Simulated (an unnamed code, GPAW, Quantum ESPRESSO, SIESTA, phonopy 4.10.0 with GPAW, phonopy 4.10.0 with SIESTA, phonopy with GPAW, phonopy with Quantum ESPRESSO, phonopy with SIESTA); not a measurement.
# SrTa3 (Pm-3m): frozen phonons in the unit cell, part 2 of 2

Is this structure of SrTa3 (Pm-3m) stable at the zone centre, and do the programs agree?

Quantum ESPRESSO 7.5; DFT PBEsol, scalar-relativistic, plane waves, PseudoDojo norm-conserving pseudopotentials (first level; the others are named where they enter).

So far, highest optical zone-centre mode (no LO-TO term) (cm⁻¹): step 5 (from forces to phonons, Quantum ESPRESSO PBEsol (own cell)) 187.

The structure was built from a prototype and need not be the compound's stable phase.

**7. Forces on displaced atoms, GPAW LDA (own cell)**

Level of this step: DFT LDA, scalar-relativistic, plane waves, GPAW PAW setups (GPAW).

forces.py reads:

```python
import os
import numpy as np
from ase.io import read, write
from gpaw import GPAW, PW, FermiDirac
from glob import glob
from ase.parallel import parprint, world

def calculator(label):
    return GPAW(mode=PW(600), xc='LDA', kpts={'size': (10, 10, 10), 'gamma': True}, occupations=FermiDirac(0.1),
                convergence={'forces': 1e-4, 'density': 1e-7}, maxiter=200, txt=label + '.txt')

forces = []
for name in sorted(glob('POSCAR-*')):
    atoms = read(name, format='vasp')
    atoms.calc = calculator(name.replace('POSCAR', 'disp'))
    forces.append(atoms.get_forces())
    parprint(name, 'energy', round(atoms.get_potential_energy(), 6), 'eV  largest force', round(float(abs(forces[-1]).max()), 5), 'eV/A', flush=True)
if world.rank == 0:
    np.save('forces.npy', np.array(forces))
```

POSCAR reads:

```
Sr Ta
 1.0000000000000000
     4.3262850999999971    0.0000000000000000    0.0000000000000000
     0.0000000000000000    4.3262850999999971    0.0000000000000000
     0.0000000000000000    0.0000000000000000    4.3262850999999971
 Sr  Ta 
   1   3
Direct
  0.0000000000000000  0.0000000000000000  0.0000000000000000
  0.0000000000000000  0.5000000000000000  0.5000000000000000
  0.5000000000000000  0.0000000000000000  0.5000000000000000
  0.5000000000000000  0.5000000000000000  0.0000000000000000
```

displace.py reads:

```python
import phonopy
from phonopy.interface.calculator import read_crystal_structure, write_supercells_with_displacements

cell, info = read_crystal_structure('POSCAR', interface_mode='vasp')
ph = phonopy.Phonopy(cell, supercell_matrix=[1, 1, 1], primitive_matrix='P')
ph.generate_displacements(distance=0.02)
write_supercells_with_displacements('vasp', ph.supercell, ph.supercells_with_displacements)
ph.save('phonopy_disp.yaml')
print(len(ph.supercells_with_displacements), 'displaced supercells of', len(ph.supercell), 'atoms')
```

On the command line:

```bash
python displace.py
mpirun -n 4 gpaw python forces.py
```

Log:

```text
POSCAR-001 energy -30.105863 eV  largest force 0.16963 eV/A
POSCAR-002 energy -30.107355 eV  largest force 0.07406 eV/A
```

Worked out from the results:

```
net force left over, by displaced cell : 0, 0 eV/Å
```

The largest force components lie between 0.074 and 0.17 eV/Å.

**8. From forces to phonons, GPAW LDA (own cell)**

phonons.py reads:

```python
import numpy as np
import phonopy

ph = phonopy.load('phonopy_disp.yaml', produce_fc=False, is_nac=False)
f = np.load('forces.npy')
ph.forces = f - f.mean(axis=1, keepdims=True)
ph.produce_force_constants()
ph.symmetrize_force_constants()
ph.run_qpoints([[0, 0, 0]])
print('THz', np.round(ph.qpoints.frequencies[0], 3))
ph.set_irreps([0, 0, 0], degeneracy_tolerance=0.05)
ph.show_irreps()
```

On the command line:

```bash
python phonons.py
```

Log:

```text
THz [-2.04  -2.04  -2.04  -0.     0.     0.     2.345  2.345  2.345  5.683
  5.683  5.683]

-------------------------------
  Irreducible representations
-------------------------------
q-point: [0. 0. 0.]
Point group: m-3m
Point group at q-point: m-3m

Original rotation matrices:

     1         2         3         4         5         6
 --------  --------  --------  --------  --------  --------
  1  0  0  -1  0  0   0 -1  0   0  1  0  -1  0  0   1  0  0
  0  1  0   0 -1  0   1  0  0  -1  0  0   0 -1  0   0  1  0
  0  0  1   0  0 -1   0  0  1   0  0 -1   0  0  1   0  0 -1

     7         8         9        10        11        12
 --------  --------  --------  --------  --------  --------
  0  1  0   0 -1  0   1  0  0  -1  0  0   0 -1  0   0  1  0
 -1  0  0   1  0  0   0 -1  0   0  1  0  -1  0  0   1  0  0
  0  0  1   0  0 -1   0  0 -1   0  0  1   0  0 -1   0  0  1

    13        14        15        16        17        18
 --------  --------  --------  --------  --------  --------
 -1  0  0   1  0  0   0  1  0   0 -1  0   0  0  1   0  0 -1
  0  1  0   0 -1  0   1  0  0  -1  0  0   1  0  0  -1  0  0
  0  0 -1   0  0  1   0  0 -1   0  0  1   0  1  0   0 -1  0

    19        20        21        22        23        24
 --------  --------  --------  --------  --------  --------
  0  0  1   0  0 -1   0  0  1   0  0 -1   0  0  1   0  0 -1
  0 -1  0   0  1  0  -1  0  0   1  0  0   0  1  0   0 -1  0
  1  0  0  -1  0  0   0 -1  0   0  1  0  -1  0  0   1  0  0

    25        26        27        28        29        30
 --------  --------  --------  --------  --------  --------
  0  0 -1   0  0  1   0  0 -1   0  0  1   0  0 -1   0  0  1
  1  0  0  -1  0  0   0 -1  0   0  1  0  -1  0  0   1  0  0
  0 -1  0   0  1  0  -1  0  0   1  0  0   0  1  0   0 -1  0

    31        32        33        34        35        36
 --------  --------  --------  --------  --------  --------
  0  0 -1   0  0  1   0  1  0   0 -1  0   1  0  0  -1  0  0
[...]
37        38        39        40        41        42
 --------  --------  --------  --------  --------  --------
[...]
43        44        45        46        47        48
 --------  --------  --------  --------  --------  --------
[...]
Transformation matrix:

 1.000  0.000  0.000
 0.000  1.000  0.000
 0.000  0.000  1.000

Rotation matrices after transformation matrix:

     E         i        C4        S4       C4^2       sgh
 --------  --------  --------  --------  --------  --------
[...]
C4        S4       C4^2       sgh       C2        sgd
 --------  --------  --------  --------  --------  --------
[...]
C4^2       sgh       C2        sgd       C3        S6
 --------  --------  --------  --------  --------  --------
[...]
C2        sgd       C3        S6        C4        S4
 --------  --------  --------  --------  --------  --------
[...]
C3        S6        C2        sgd       C3        S6
 --------  --------  --------  --------  --------  --------
[...]
C4        S4        C3        S6        C4        S4
 --------  --------  --------  --------  --------  --------
[...]
0  1  0   0 -1  0   0  0  1   0  0 -1   0  0  1   0  0 -1
  1  0  0  -1  0  0   1  0  0  -1  0  0   0 -1  0   0  1  0

    C3        S6        C2        sgd       C3        S6
 --------  --------  --------  --------  --------  --------
  0 -1  0   0  1  0  -1  0  0   1  0  0   0 -1  0   0  1  0
  0  0  1   0  0 -1   0  0  1   0  0 -1   0  0 -1   0  0  1
 -1  0  0   1  0  0   0  1  0   0 -1  0   1  0  0  -1  0  0

    C2        sgd       C3        S6        C4        S4
 --------  --------  --------  --------  --------  --------
 -1  0  0   1  0  0   0  1  0   0 -1  0   1  0  0  -1  0  0
  0  0 -1   0  0  1   0  0 -1   0  0  1   0  0 -1   0  0  1
  0 -1  0   0  1  0  -1  0  0   1  0  0   0  1  0   0 -1  0

Character table:

  1 (  -2.040): T1u
    ( 3,   0.0) ( 3, 180.0) ( 1,   0.0) ( 1, 180.0) ( 1, 180.0) ( 1,   0.0)
    ( 1,   0.0) ( 1, 180.0) ( 1, 180.0) ( 1,   0.0) ( 1, 180.0) ( 1,   0.0)
    ( 1, 180.0) ( 1,   0.0) ( 1, 180.0) ( 1,   0.0) ( 0,   0.0) ( 0,   0.0)
    ( 1, 180.0) ( 1,   0.0) ( 0,   0.0) ( 0,   0.0) ( 1,   0.0) ( 1, 180.0)
    ( 0,   0.0) ( 0,   0.0) ( 1, 180.0) ( 1,   0.0) ( 0,   0.0) ( 0,   0.0)
    ( 1,   0.0) ( 1, 180.0) ( 0,   0.0) ( 0,   0.0) ( 1,   0.0) ( 1, 180.0)
    ( 0,   0.0) ( 0,   0.0) ( 1, 180.0) ( 1,   0.0) ( 0,   0.0) ( 0,   0.0)
    ( 1, 180.0) ( 1,   0.0) ( 0,   0.0) ( 0,   0.0) ( 1,   0.0) ( 1, 180.0)

  4 (  -0.000): T1u
    ( 3,   0.0) ( 3, 180.0) ( 1,   0.0) ( 1, 180.0) ( 1, 180.0) ( 1,   0.0)
    ( 1,   0.0) ( 1, 180.0) ( 1, 180.0) ( 1,   0.0) ( 1, 180.0) ( 1,   0.0)
    ( 1, 180.0) ( 1,   0.0) ( 1, 180.0) ( 1,   0.0) ( 0,   0.0) ( 0,   0.0)
    ( 1, 180.0) ( 1,   0.0) ( 0,   0.0) ( 0,   0.0) ( 1,   0.0) ( 1, 180.0)
    ( 0,   0.0) ( 0,   0.0) ( 1, 180.0) ( 1,   0.0) ( 0,   0.0) ( 0,   0.0)
    ( 1,   0.0) ( 1, 180.0) ( 0,   0.0) ( 0,   0.0) ( 1,   0.0) ( 1, 180.0)
    ( 0,   0.0) ( 0,   0.0) ( 1, 180.0) ( 1,   0.0) ( 0,   0.0) ( 0,   0.0)
    ( 1, 180.0) ( 1,   0.0) ( 0,   0.0) ( 0,   0.0) ( 1,   0.0) ( 1, 180.0)

  7 (   2.345): T2u
[...]
10 (   5.683): T1u
    ( 3,   0.0) ( 3, 180.0) ( 1,   0.0) ( 1, 180.0) ( 1, 180.0) ( 1,   0.0)
    ( 1,   0.0) ( 1, 180.0) ( 1, 180.0) ( 1,   0.0) ( 1, 180.0) ( 1,   0.0)
    ( 1, 180.0) ( 1,   0.0) ( 1, 180.0) ( 1,   0.0) ( 0,   0.0) ( 0,   0.0)
    ( 1, 180.0) ( 1,   0.0) ( 0,   0.0) ( 0,   0.0) ( 1,   0.0) ( 1, 180.0)
    ( 0,   0.0) ( 0,   0.0) ( 1, 180.0) ( 1,   0.0) ( 0,   0.0) ( 0,   0.0)
    ( 1,   0.0) ( 1, 180.0) ( 0,   0.0) ( 0,   0.0) ( 1,   0.0) ( 1, 180.0)
    ( 0,   0.0) ( 0,   0.0) ( 1, 180.0) ( 1,   0.0) ( 0,   0.0) ( 0,   0.0)
    ( 1, 180.0) ( 1,   0.0) ( 0,   0.0) ( 0,   0.0) ( 1,   0.0) ( 1, 180.0)
```

Numbers from this step:

```
highest optical zone-centre mode (no LO-TO term) : 189.6 cm⁻¹
lowest optical zone-centre mode                  : -68.04 cm⁻¹
```

No LO-TO term; unit eigenvectors of the mass-weighted matrix. Modes at Γ, with each element's share of the kinetic energy (negative means imaginary):

| mode | frequency (cm⁻¹) | symmetry | Sr % | Ta % |
| --- | --- | --- | --- | --- |
| 1 | -68.0 | T1u | 11 | 89 |
| 2 | -68.0 | T1u | 11 | 89 |
| 3 | -68.0 | T1u | 11 | 89 |
| 4 | 0.0 | T1u | 14 | 86 |
| 5 | 0.0 | T1u | 14 | 86 |
| 6 | 0.0 | T1u | 14 | 86 |
| 7 | 78.2 | T2u | 0 | 100 |
| 8 | 78.2 | T2u | 0 | 100 |
| 9 | 78.2 | T2u | 0 | 100 |
| 10 | 189.6 | T1u | 75 | 25 |
| 11 | 189.6 | T1u | 75 | 25 |
| 12 | 189.6 | T1u | 75 | 25 |

Displacements in mode 3 (-68.0 cm⁻¹), the largest set to 1:
```
Sr1  0.00  0.05 -0.58
Ta2  0.00  0.03 -0.36
Ta3  0.00 -0.09 -0.36
Ta4  0.00  0.03  1.00
```

Displacements in mode 7 (78.2 cm⁻¹), the largest set to 1:
```
Sr1  0.00  0.00  0.00
Ta2  0.00  0.60  1.00
Ta3  0.21  0.00 -1.00
Ta4 -0.21 -0.60  0.00
```

The highest optical mode goes from 187.1 cm⁻¹ in the first level to 189.6 cm⁻¹, in a cell 2.7 % smaller, which alone would push it that way.

**9. The two compared: Quantum ESPRESSO PBEsol PseudoDojo 56 (own cell) and GPAW LDA 600 (own cell)**

Both runs label their modes, so like is set beside like.

Numbers from this step:

```yaml
root_mean_square_difference: 3.91 cm⁻¹
largest_difference: 6.06 cm⁻¹
```

Optical modes, paired by symmetry label. Frequencies side by side, by row:

| q (reciprocal lattice) | mode | Quantum ESPRESSO PBEsol PseudoDojo 56 (own cell) (cm⁻¹) | GPAW LDA 600 (own cell) (cm⁻¹) |
| --- | --- | --- | --- |
| 0 0 0 | 1 | -61.98 | -68.04 |
| 0 0 0 | 2 | -61.98 | -68.04 |
| 0 0 0 | 3 | -61.98 | -68.04 |
| 0 0 0 | 7 | 80 | 78.21 |
| 0 0 0 | 8 | 80 | 78.21 |
| 0 0 0 | 9 | 80 | 78.21 |
| 0 0 0 | 10 | 187.1 | 189.6 |
| 0 0 0 | 11 | 187.1 | 189.6 |
| 0 0 0 | 12 | 187.1 | 189.6 |

The largest difference on the solved modes is 6.1 cm⁻¹, 3.2 % of the first level's highest frequency, on a mode that goes from 62i to 68i cm⁻¹.

**10. Forces on displaced atoms, SIESTA PBEsol TZP**

Strictly confined atomic orbitals (TZP) keep the basis small; forces then carry an error of the basis and a ripple from the real-space grid.

This step: DFT PBEsol, numerical atomic orbitals (TZP), PseudoDojo norm-conserving pseudopotentials converted to PSML (SIESTA 5.4.2).

forces.py reads:

```python
import os
import numpy as np
from ase.io import read, write
from ase.units import Rydberg
from ase.calculators.siesta import Siesta
from ase.calculators.siesta.parameters import Species
from glob import glob

def calculator(label):
    return Siesta(label='siesta', directory=label, command='mpirun -n 4 siesta < PREFIX.fdf > PREFIX.out', xc='PBEsol', basis_set='TZP',
                  energy_shift=0.005 * Rydberg, mesh_cutoff=800 * Rydberg, spin='non-polarized', pseudo_path=os.path.abspath('pseudo'), symlink_pseudos=True,
                  species=[Species(symbol=e, basis_set='TZP', pseudopotential=e + '.psml') for e in ['Sr', 'Ta']],
                  fdf_arguments={'kgrid.MonkhorstPack': ['10 0 0 0.0', '0 10 0 0.0', '0 0 10 0.0'], 'SCF.DM.Tolerance': 1e-6, 'MaxSCFIterations': 200, 'SCF.MustConverge': True,
                                 'ElectronicTemperature': '0.1 eV', 'SCF.Mixer.Weight': 0.2, 'SCF.Mixer.History': 8, 'Diag.ParallelOverK': True,
                                 'Grid.CellSampling': ['0.5 0.5 0.0', '0.5 0.0 0.5', '0.0 0.5 0.5']})

forces = []
for name in sorted(glob('POSCAR-*')):
    atoms = read(name, format='vasp')
    atoms.calc = calculator(name.replace('POSCAR', 'disp'))
    forces.append(atoms.get_forces())
    print(name, 'energy', round(atoms.get_potential_energy(), 6), 'eV  largest force', round(float(abs(forces[-1]).max()), 5), 'eV/A', flush=True)
np.save('forces.npy', np.array(forces))
```

POSCAR reads:

```
Sr Ta
 1.0000000000000000
     4.3659705999999980    0.0000000000000000    0.0000000000000000
     0.0000000000000000    4.3659705999999980    0.0000000000000000
     0.0000000000000000    0.0000000000000000    4.3659705999999980
 Sr  Ta 
   1   3
Direct
  0.0000000000000000  0.0000000000000000  0.0000000000000000
  0.0000000000000000  0.5000000000000000  0.5000000000000000
  0.5000000000000000  0.0000000000000000  0.5000000000000000
  0.5000000000000000  0.5000000000000000  0.0000000000000000
```

displace.py is that of step 7.

On the command line:

```bash
python displace.py
python forces.py
```

Log:

```text
POSCAR-001 energy -6235.124877 eV  largest force 0.28577 eV/A
POSCAR-002 energy -6235.127228 eV  largest force 0.10764 eV/A
```

Worked out from the results:

```
net force left over, by displaced cell : 7.00e-5, 5.00e-5 eV/Å
```

The largest force components lie between 0.11 and 0.29 eV/Å.

**11. From forces to phonons, SIESTA PBEsol TZP**

phonons.py is that of step 8.

On the command line:

```bash
python phonons.py
```

Log:

```text
THz [-1.764 -1.764 -1.764 -0.     0.     0.     3.264  3.264  3.264  7.113
  7.113  7.113]

-------------------------------
  Irreducible representations
-------------------------------
q-point: [0. 0. 0.]
Point group: m-3m
Point group at q-point: m-3m

Original rotation matrices:

     1         2         3         4         5         6
 --------  --------  --------  --------  --------  --------
  1  0  0  -1  0  0   0 -1  0   0  1  0  -1  0  0   1  0  0
  0  1  0   0 -1  0   1  0  0  -1  0  0   0 -1  0   0  1  0
  0  0  1   0  0 -1   0  0  1   0  0 -1   0  0  1   0  0 -1

     7         8         9        10        11        12
 --------  --------  --------  --------  --------  --------
[...]
13        14        15        16        17        18
 --------  --------  --------  --------  --------  --------
[...]
37        38        39        40        41        42
[...]
43        44        45        46        47        48
[...]
Transformation matrix:

 1.000  0.000  0.000
 0.000  1.000  0.000
 0.000  0.000  1.000
[...]
C4^2       sgh       C2        sgd       C3        S6
[...]
C2        sgd       C3        S6        C4        S4
[...]
C3        S6        C2        sgd       C3        S6
[...]
C4        S4        C3        S6        C4        S4
[...]
C3        S6        C2        sgd       C3        S6
 --------  --------  --------  --------  --------  --------
[...]
C2        sgd       C3        S6        C4        S4
 --------  --------  --------  --------  --------  --------
[...]
0  0 -1   0  0  1   0  0 -1   0  0  1   0  0 -1   0  0  1
  0 -1  0   0  1  0  -1  0  0   1  0  0   0  1  0   0 -1  0

Character table:

  1 (  -1.764): T1u
    ( 3,   0.0) ( 3, 180.0) ( 1,   0.0) ( 1, 180.0) ( 1, 180.0) ( 1,   0.0)
    ( 1,   0.0) ( 1, 180.0) ( 1, 180.0) ( 1,   0.0) ( 1, 180.0) ( 1,   0.0)
    ( 1, 180.0) ( 1,   0.0) ( 1, 180.0) ( 1,   0.0) ( 0,   0.0) ( 0,   0.0)
[...]
4 (  -0.000): T1u
[...]
7 (   3.264): T2u
[...]
10 (   7.113): T1u
[...]
( 0,   0.0) ( 0,   0.0) ( 1, 180.0) ( 1,   0.0) ( 0,   0.0) ( 0,   0.0)
    ( 1, 180.0) ( 1,   0.0) ( 0,   0.0) ( 0,   0.0) ( 1,   0.0) ( 1, 180.0)
```

Numbers from this step:

| Quantity | Value |
| --- | --- |
| highest optical zone-centre mode (no LO-TO term) | 237.3 cm⁻¹ |
| lowest optical zone-centre mode | -58.85 cm⁻¹ |

No LO-TO term; unit eigenvectors of the mass-weighted matrix. Modes at Γ, with each element's share of the kinetic energy (negative means imaginary):

| mode | frequency (cm⁻¹) | symmetry | Sr % | Ta % |
| --- | --- | --- | --- | --- |
| 1 | -58.9 | T1u | 7 | 93 |
| 2 | -58.9 | T1u | 7 | 93 |
| 3 | -58.9 | T1u | 7 | 93 |
| 4 | 0.0 | T1u | 14 | 86 |
| 5 | 0.0 | T1u | 14 | 86 |
| 6 | 0.0 | T1u | 14 | 86 |
| 7 | 108.9 | T2u | 0 | 100 |
| 8 | 108.9 | T2u | 0 | 100 |
| 9 | 108.9 | T2u | 0 | 100 |
| 10 | 237.3 | T1u | 79 | 21 |
| 11 | 237.3 | T1u | 79 | 21 |
| 12 | 237.3 | T1u | 79 | 21 |

Displacements in mode 2 (-58.9 cm⁻¹), the largest set to 1:
```
Sr1 -0.45 -0.03 -0.02
Ta2  1.00 -0.02 -0.02
Ta3 -0.39  0.06 -0.02
Ta4 -0.39 -0.02  0.04
```

Displacements in mode 12 (237.3 cm⁻¹), the largest set to 1:
```
Sr1  0.00 -0.01  1.00
Ta2  0.00  0.00 -0.25
Ta3  0.00  0.00 -0.25
Ta4  0.00  0.00  0.02
```

The highest optical mode goes from 187 cm⁻¹ in the first level to 237 cm⁻¹ in the same cell.

**12. The two compared: Quantum ESPRESSO PBEsol PseudoDojo 56 (own cell) and SIESTA PBEsol TZP**

Numbers from this step:

```yaml
root_mean_square_difference: 33.45 cm⁻¹
largest_difference: 50.13 cm⁻¹
```

Optical modes, paired by symmetry label. Frequencies side by side, by row:

| q (reciprocal lattice) | mode | Quantum ESPRESSO PBEsol PseudoDojo 56 (own cell) (cm⁻¹) | SIESTA PBEsol TZP (cm⁻¹) |
| --- | --- | --- | --- |
| 0 0 0 | 1 | -61.98 | -58.85 |
| 0 0 0 | 2 | -61.98 | -58.85 |
| 0 0 0 | 3 | -61.98 | -58.85 |
| 0 0 0 | 7 | 80 | 108.9 |
| 0 0 0 | 8 | 80 | 108.9 |
| 0 0 0 | 9 | 80 | 108.9 |
| 0 0 0 | 10 | 187.1 | 237.3 |
| 0 0 0 | 11 | 187.1 | 237.3 |
| 0 0 0 | 12 | 187.1 | 237.3 |

The largest difference on the solved modes is 50.1 cm⁻¹, 27 % of the first level's highest frequency, on a mode that goes from 187 to 237 cm⁻¹.

**13. All levels side by side**

Results are set side by side.

Optical modes at the zone centre, no LO-TO term. Levels:

| level | volume (Å³/atom) | highest (cm⁻¹) | median (cm⁻¹) | lowest optical (cm⁻¹) | imaginary modes |
| --- | --- | --- | --- | --- | --- |
| Quantum ESPRESSO PBEsol PseudoDojo 56 (own cell) | 20.81 | 187.1 | 80 | -62 | 3 |
| GPAW LDA 600 (own cell) | 20.24 | 189.6 | 78.2 | -68 | 3 |
| SIESTA PBEsol TZP | 20.81 | 237.3 | 108.9 | -58.9 | 3 |

The highest mode spans 187.1 to 237.3 cm⁻¹ over the rows.

**14. Outcome**

```yaml
space_group_after_relaxation: Pm-3m
highest_and_lowest_optical_mode_quantum_espresso_pbesol_pseudodojo_56_own_cell: 187 and -62 cm⁻¹
highest_and_lowest_optical_mode_gpaw_lda_600_own_cell: 190 and -68 cm⁻¹
highest_and_lowest_optical_mode_siesta_pbesol_tzp: 237 and -59 cm⁻¹
highest_optical_zone_centre_mode_no_lo_to_term_first_level: 187.1 cm⁻¹
```

In words: With Quantum ESPRESSO PBEsol the optical modes of SrTa3 at the zone centre run from 62i to 187 cm⁻¹, so the structure is a saddle point at this level. In the first level's cell, SIESTA PBEsol TZP misses Quantum ESPRESSO PBEsol PseudoDojo 56 by 18 % of its highest frequency (root mean square). Each in its own relaxed cell, GPAW LDA 600 misses Quantum ESPRESSO PBEsol PseudoDojo 56 by 2.1 % of its highest frequency (root mean square). GPAW LDA 600 (own cell) and SIESTA PBEsol TZP stand 18 % apart by the same measure. Imaginary modes count as negative numbers here; near zero a small change of the force constants moves a frequency far, so these shares overstate differences in soft modes and another measure could rank the levels otherwise. Every level has imaginary modes at the zone centre, so this structure is a saddle point. These are harmonic frequencies at zero temperature: anharmonic shifts and linewidths and thermal expansion are left out. Spin-orbit coupling is left out, which can matter for the heavy elements here. In a metal the frequencies hang on the k mesh and the smearing, most of all near Kohn anomalies. The runs are without spin polarisation, although the cell has an odd electron count or an open d or f shell, so a magnetic state was not tested. The unnamed code's run uses PAW files made for PBE under another functional. The structure is a hypothetical one, built on a prototype. The electrons are smeared by 0.1 eV in the forces, which acts like an electron temperature; in a metal or semimetal, modes can move by several per cent with it and with the k mesh.

[Host names and launcher messages were left out of these logs when they were recorded.]

[Logs are printed without paths, hosts, clocks, repeated set-up lines and the standing remarks that a program may print on its own settings, such as how far it seeks lower states.]

[Hosts, paths, dates, database ids (printed as entryN), source tags and the programs' standing remarks are cut or masked in the printed files.]
